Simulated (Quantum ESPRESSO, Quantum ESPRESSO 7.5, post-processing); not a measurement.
## 1T-VSe2, 1 layer: parallel layout and speed

Which layout of ranks, pools and threads suits 1T-VSe2, 1 layer? The physics should not care; the clock does.

Main program and level: Quantum ESPRESSO 7.5; plane-wave DFT, PBE, SSSP efficiency pseudopotentials.

This is a report of a sequence of runs, with most program output left out.

### 1. The starting structure

The cell holds 3 atoms: 2 Se and 1 V. Its edges and angles: a = 3.330 Å, b = 3.330 Å, c = 20.492 Å, α = 90.0°, β = 90.0°, γ = 120.0°. It derives from VSe2. Vacuum lies along c.

### 2. Ground state: 4 ranks, 4 pools, 1 thread a rank

The first run is the reference of the series.

c0.in reads:

```
&control
  prefix = 'c0'
  outdir = './out'
  pseudo_dir = './pseudo'
  calculation = 'scf'
  tprnfor = .true.
/
&system
  ibrav = 0
  nat = 3
  ntyp = 2
  ecutwfc = 45
  ecutrho = 360
  occupations = 'smearing'
  smearing = 'fd'
  degauss = 0.004
  assume_isolated = 'esm'
  esm_bc = 'bc1'
  nspin = 2
  starting_magnetization(2) = 0.17
/
&electrons
  conv_thr = 1e-07
  mixing_beta = 0.4
  electron_maxstep = 120
  mixing_mode = 'local-TF'
/
ATOMIC_SPECIES
  Se  78.9710  Se_pbe_v1.uspp.F.UPF
  V   50.9415  v_pbe_v1.4.uspp.F.UPF
CELL_PARAMETERS angstrom
  3.33000000000000 0.00000000000000 0.00000000000000
  -1.66500000000000 2.88386459460218 0.00000000000000
  0.00000000000000 0.00000000000000 20.49176688798093
ATOMIC_POSITIONS crystal
  Se  0.666666666667 0.333333333333 -0.085199263369
  V   0.000000000000 0.000000000000 0.000000000000
  Se  0.333333333333 0.666666666667 0.085199263369
K_POINTS automatic
  12 12 1 0 0 0
```

Run with:

```sh
$ OMP_NUM_THREADS=1 mpirun -n 4 pw.x -nk 4 -in c0.in > c0.out
```

Wall time 89 s (4 MPI ranks of Arm Neoverse V1, shared host); peak memory 1.1 GiB.

This step gave:

- free energy: -3162.1311 eV
- energy at zero smearing: -3162.1235 eV
- Fermi energy: -4.915 eV
- magnetization: 0.74 μB
- absolute magnetization: 1.07 μB
- site moments: -0.0615, 0.777, -0.0615 μB
- vacuum line at the lower end of the cell, over the Fermi level: 4.915 eV
- vacuum line at the upper end of the cell, over the Fermi level: 4.915 eV

Electrostatic potential energy of an electron; zero at the Fermi level. Potential energy, planar mean against z:

```csv
z (Å),"potential energy, planar mean (eV)"
-10,4.92
-9,4.92
-8,4.92
-7,4.92
-6,4.91
-5,4.91
-4,4.86
-3,3.70
-2,-12.7
-1,-3.40
0,-14.0
1,-3.40
2,-12.7
3,3.70
4,4.86
5,4.91
6,4.91
7,4.92
8,4.92
9,4.92
10,4.92
```

The program's own clock; routines nest. Time by routine:

```csv
routine,wall time (s),calls
PWSCF,88.86,1
electrons,85.85,1
c_bands,50.85,21
cegterg,44.72,210
h_psi,36.97,1211
fftw,35.26,27602
vloc_psi,32.73,1211
sum_band,15.57,21
v_of_rho,7.1,21
mix_rho,6.7,21
newd,5.77,21
ffts,4.12,2125
fft,3.27,540
calbec,2.72,1461
```

The vacuum levels are read from the outermost 0.7 Å of the cell on either side.

The run needed 20 iterations to bring the estimated error under 1e-07 Ry; the largest force on any atom, held or free, is 1.64 eV/Å, so this geometry is far from relaxed and its levels are not those of the real material. The cell keeps a moment of 0.7 μB.

Inside the slab this potential holds the local part of the pseudopotentials, which can be repulsive at the nuclei; only its value in the vacuum has a meaning of its own.

### 3. SCF with pw.x: 4 ranks, 2 pools, 1 thread a rank

c1.in, as its differences from the input of step 2:

```diff
@@ -1,3 +1,3 @@
 &control
-  prefix = 'c0'
+  prefix = 'c1'
   outdir = './out'
```

Run with:

```sh
$ OMP_NUM_THREADS=1 mpirun -n 4 pw.x -nk 2 -in c1.in > c1.out
```

Run time: 78 s. Hardware: 4 MPI ranks; peak memory 0.87 GiB; 5.2 min of CPU time.

This step gave:

- Fermi energy: -4.913 eV
- site moments: -0.0617, 0.778, -0.0617 μB
- vacuum line at the lower end of the cell, over the Fermi level: 4.913 eV
- vacuum line at the upper end of the cell, over the Fermi level: 4.913 eV

The program's own clock; routines nest. Time by routine:

```csv
routine,wall time (s),calls
PWSCF,77.47,1
electrons,75.15,1
c_bands,48.13,21
cegterg,44.58,399
h_psi,37.37,2224
fftw,36.31,50783
vloc_psi,33.54,2224
sum_band,15.18,21
newd,5.47,21
v_of_rho,3.32,21
mix_rho,3.27,21
calbec,2.5,2699
ffts,1.99,2113
h_psi:calbec,1.88,2224
```

Counted from each run's own zero (the Fermi level), the vacuum level differs from the first run's by -2 meV.

### 4. Ground state: 4 ranks, 1 pool, 1 thread a rank

c2.in, as its differences from the input of step 3:

```diff
@@ -1,3 +1,3 @@
 &control
-  prefix = 'c1'
+  prefix = 'c2'
   outdir = './out'
```

Run with:

```sh
$ OMP_NUM_THREADS=1 mpirun -n 4 pw.x -nk 1 -in c2.in > c2.out
```

It took 81 s on 4 MPI ranks; peak memory 0.8 GiB.

Read from the output:

```
Fermi energy                                                   : -4.916 eV
site moments                                                   : -0.0615, 0.777, -0.0615 μB
vacuum line at the lower end of the cell, over the Fermi level : 4.916 eV
vacuum line at the upper end of the cell, over the Fermi level : 4.916 eV
```

The program's own clock; routines nest. Time by routine:

```csv
routine,wall time (s),calls
PWSCF,80.87,1
electrons,78.79,1
c_bands,53.35,22
cegterg,51.68,836
h_psi,42.74,4730
fftw,41.32,110978
vloc_psi,38.47,4730
sum_band,16.21,22
newd,5.81,22
calbec,2.79,5718
h_psi:calbec,2.13,4730
add_vuspsi,2.01,4730
s_psi,1.98,4730
mix_rho,1.86,22
```

Counted from each run's own zero (the Fermi level), the vacuum level differs from the first run's by +1 meV.

### 5. Ground state: 2 ranks, 2 pools, 2 threads a rank

c3.in, as its differences from the input of step 4:

```diff
@@ -1,3 +1,3 @@
 &control
-  prefix = 'c2'
+  prefix = 'c3'
   outdir = './out'
```

Run with:

```sh
$ OMP_NUM_THREADS=2 mpirun -n 2 pw.x -nk 2 -in c3.in > c3.out
```

Wall time 4.6 min (2 MPI ranks); peak memory 0.79 GiB; 12 min of CPU time.

This step gave:

```
Fermi energy                                                   : -4.915 eV
absolute magnetization                                         : 1.08 μB
site moments                                                   : -0.0619, 0.7791, -0.0619 μB
vacuum line at the lower end of the cell, over the Fermi level : 4.915 eV
vacuum line at the upper end of the cell, over the Fermi level : 4.915 eV
```

The program's own clock; routines nest. Time by routine:

```csv
routine,wall time (s),calls
PWSCF,273.7,1
electrons,268.2,1
fftw,201.5,54243
c_bands,192,23
cegterg,181.8,437
h_psi,175.4,2125
vloc_psi,171,2125
sum_band,56.04,23
newd,11.26,23
v_of_rho,4.97,23
mix_rho,4.32,23
init_run,4.12,1
calbec,2.88,2638
wfcinit,2.8,1
```

Counted from each run's own zero (the Fermi level), the vacuum level differs from the first run's by -1 meV.

### 6. SCF with pw.x: 2 ranks, 1 pool, 2 threads a rank

c4.in, as its differences from the input of step 5:

```diff
@@ -1,3 +1,3 @@
 &control
-  prefix = 'c3'
+  prefix = 'c4'
   outdir = './out'
```

Run with:

```sh
$ OMP_NUM_THREADS=2 mpirun -n 2 pw.x -nk 1 -in c4.in > c4.out
```

Wall time 1.8 min (2 MPI ranks); peak memory 0.71 GiB; 5.3 min of CPU time.

This step gave:

```
Fermi energy                                                   : -4.916 eV
absolute magnetization                                         : 1.07 μB
site moments                                                   : -0.0616, 0.7775, -0.0616 μB
vacuum line at the lower end of the cell, over the Fermi level : 4.916 eV
vacuum line at the upper end of the cell, over the Fermi level : 4.916 eV
```

The program's own clock; routines nest. Time by routine:

```csv
routine,wall time (s),calls
PWSCF,105,1
electrons,101.8,1
c_bands,64.83,20
cegterg,61.88,760
h_psi,52.13,4464
fftw,47.88,105642
vloc_psi,47.59,4464
sum_band,23.1,20
newd,9.99,20
calbec,2.92,5376
h_psi:calbec,2.27,4464
v_of_rho,2.23,20
mix_rho,2.16,20
add_vuspsi,2.1,4464
```

Counted from each run's own zero (the Fermi level), the vacuum level differs from the first run's by +0 meV.

### 7. Ground state: 1 rank, 1 pool, 4 threads a rank

c5.in, as its differences from the input of step 6:

```diff
@@ -1,3 +1,3 @@
 &control
-  prefix = 'c4'
+  prefix = 'c5'
   outdir = './out'
```

Run with:

```sh
$ OMP_NUM_THREADS=4 pw.x -nk 1 -in c5.in > c5.out
```

Wall time 12 min (1 MPI rank); peak memory 0.69 GiB.

This step gave:

```
free energy  : -3162.1312 eV
site moments : -0.0616, 0.7777, -0.0616 μB
```

The program's own clock; routines nest. Time by routine:

```csv
routine,wall time (s),calls
PWSCF,695.9,1
electrons,684.3,1
fftw,600.7,108024
c_bands,530.9,20
cegterg,524.9,760
h_psi,519.4,4738
vloc_psi,513.7,4738
sum_band,130.3,20
newd,18.63,20
init_run,9.65,1
wfcinit,7.91,1
calbec,3.54,5650
init_us_2,3.04,1596
v_of_rho,2.93,20
```

Counted from each run's own zero (the Fermi level), the vacuum level differs from the first run's by +1 meV.

### 8. Self-consistent run: 2 ranks, 2 pools, 1 thread a rank

c6.in, as its differences from the input of step 7:

```diff
@@ -1,3 +1,3 @@
 &control
-  prefix = 'c5'
+  prefix = 'c6'
   outdir = './out'
```

Run with:

```sh
$ OMP_NUM_THREADS=1 mpirun -n 2 pw.x -nk 2 -in c6.in > c6.out
```

It took 2.6 min on 2 MPI ranks; peak memory 0.79 GiB.

Read from the output:

| Property | Result |
| --- | --- |
| free energy | -3162.1311 eV |
| Fermi energy | -4.915 eV |
| site moments | -0.0618, 0.7788, -0.0618 μB |
| vacuum line at the lower end of the cell, over the Fermi level | 4.915 eV |
| vacuum line at the upper end of the cell, over the Fermi level | 4.915 eV |

The program's own clock; routines nest. Time by routine:

```csv
routine,wall time (s),calls
PWSCF,157.2,1
electrons,152.9,1
c_bands,92,24
cegterg,85.63,456
h_psi,71.36,2166
fftw,69.22,55310
vloc_psi,63.34,2166
sum_band,33.51,24
newd,12.37,24
v_of_rho,7.85,24
mix_rho,7.57,24
calbec,5.28,2698
ffts,4.64,2426
add_vuspsi,3.96,2166
```

Counted from each run's own zero (the Fermi level), the vacuum level differs from the first run's by +0 meV.

### 9. Self-consistent run: 1 rank, 1 pool, 1 thread a rank

c7.in, as its differences from the input of step 8:

```diff
@@ -1,3 +1,3 @@
 &control
-  prefix = 'c6'
+  prefix = 'c7'
   outdir = './out'
```

Run with:

```sh
$ OMP_NUM_THREADS=1 pw.x -nk 1 -in c7.in > c7.out
```

Run time: 4.6 min. Hardware: 1 MPI rank; peak memory 0.69 GiB.

This step gave:

| Item | Value |
| --- | --- |
| free energy | -3162.1312 eV |
| Fermi energy | -4.916 eV |
| site moments | -0.0616, 0.7777, -0.0616 μB |
| vacuum line at the lower end of the cell, over the Fermi level | 4.916 eV |
| vacuum line at the upper end of the cell, over the Fermi level | 4.916 eV |

The program's own clock; routines nest. Time by routine:

```csv
routine,wall time (s),calls
PWSCF,274.7,1
electrons,267.8,1
c_bands,181.1,20
cegterg,175.2,760
h_psi,144.3,4758
fftw,136.7,108822
vloc_psi,128.3,4758
sum_band,55.09,20
newd,20.4,20
calbec,10.17,5670
add_vuspsi,7.95,4758
s_psi,7.87,4758
h_psi:calbec,7.82,4758
mix_rho,6.12,20
```

Counted from each run's own zero (the Fermi level), the vacuum level differs from the first run's by +1 meV.

### 10. The series side by side

All levels:

```csv
level,vacuum level over the Fermi level (eV),its change from the first (meV),energy from the first (meV an atom),SCF iterations,wall time (s),peak memory (GiB),CPU time (s)
"4 ranks, 4 pools, 1 thread a rank",4.915,0,0,20,89.48,1.05,357.2
"4 ranks, 2 pools, 1 thread a rank",4.913,-1.7,-9.75e-4,20,78,0.87,311.6
"4 ranks, 1 pool, 1 thread a rank",4.916,0.7,9.07e-5,21,81.4,0.8,325.2
"2 ranks, 2 pools, 2 threads a rank",4.915,-0.6,-0.003039,22,274.2,0.79,713.2
"2 ranks, 1 pool, 2 threads a rank",4.916,0.4,-1.13e-4,19,105.5,0.71,315.8
"1 rank, 1 pool, 4 threads a rank",4.916,0.6,-0.001156,19,696.3,0.69,1282
"2 ranks, 2 pools, 1 thread a rank",4.915,0.3,-0.002404,23,157.7,0.79,315.3
"1 rank, 1 pool, 1 thread a rank",4.916,0.6,-0.001088,19,275.2,0.69,275.1
```

### 11. The arithmetic

Efficiency = (t₁ n₁)/(t₂ n₂) an iteration = (275.2/19 × 1) / (81.4/21 × 4) = 0.93.

### 12. Summary of results

| Property | Result |
| --- | --- |
| fastest | 4 ranks, 2 pools, 1 thread a rank: 78 s, 20 iterations |
| slowest that converged | 1 rank, 1 pool, 4 threads a rank: 12 min, 19 iterations |
| largest change of the vacuum level | 2 meV |

**Reading.** The fastest choice is 4 ranks, 2 pools, 1 thread a rank: 78 s, 20 iterations. From 1 to 4 cores the time an iteration falls from 14 to 3.9 s, a parallel efficiency of 93 % by this measure and of 85 % in wall time; iterations differ in number and cost. On all 4 cores the layouts span 3.9 s (4 ranks, 1 pool, 1 thread a rank) to 37 s an iteration (1 rank, 1 pool, 4 threads a rank), and 0.69 to 1.1 GiB. Some layouts with several threads a rank ran hardly faster than one core, or slower; the cause (binding, or neighbours on the host) was not examined. The vacuum level differs by up to 2 meV between layouts, the slack that the SCF threshold leaves. Iteration counts run from 19 to 23 with the layout alone. The times come from a shared host and are rough. Peak memory is sampled during the run and can miss the peak. The geometry is as built, not relaxed.

[Logs are printed without paths, hosts, clocks, repeated set-up lines and the standing remarks that a program may print on its own settings, such as how far it seeks lower states.]

[Hosts, paths, dates, database ids (printed as entryN), source tags and the programs' standing remarks are cut or masked in the printed files.]

[Maps of the electrostatic potential energy from the unnamed code leave out the sawtooth potential of an applied field or a dipole correction, so their vacuum need not be flat; planar profiles and work functions include it.]
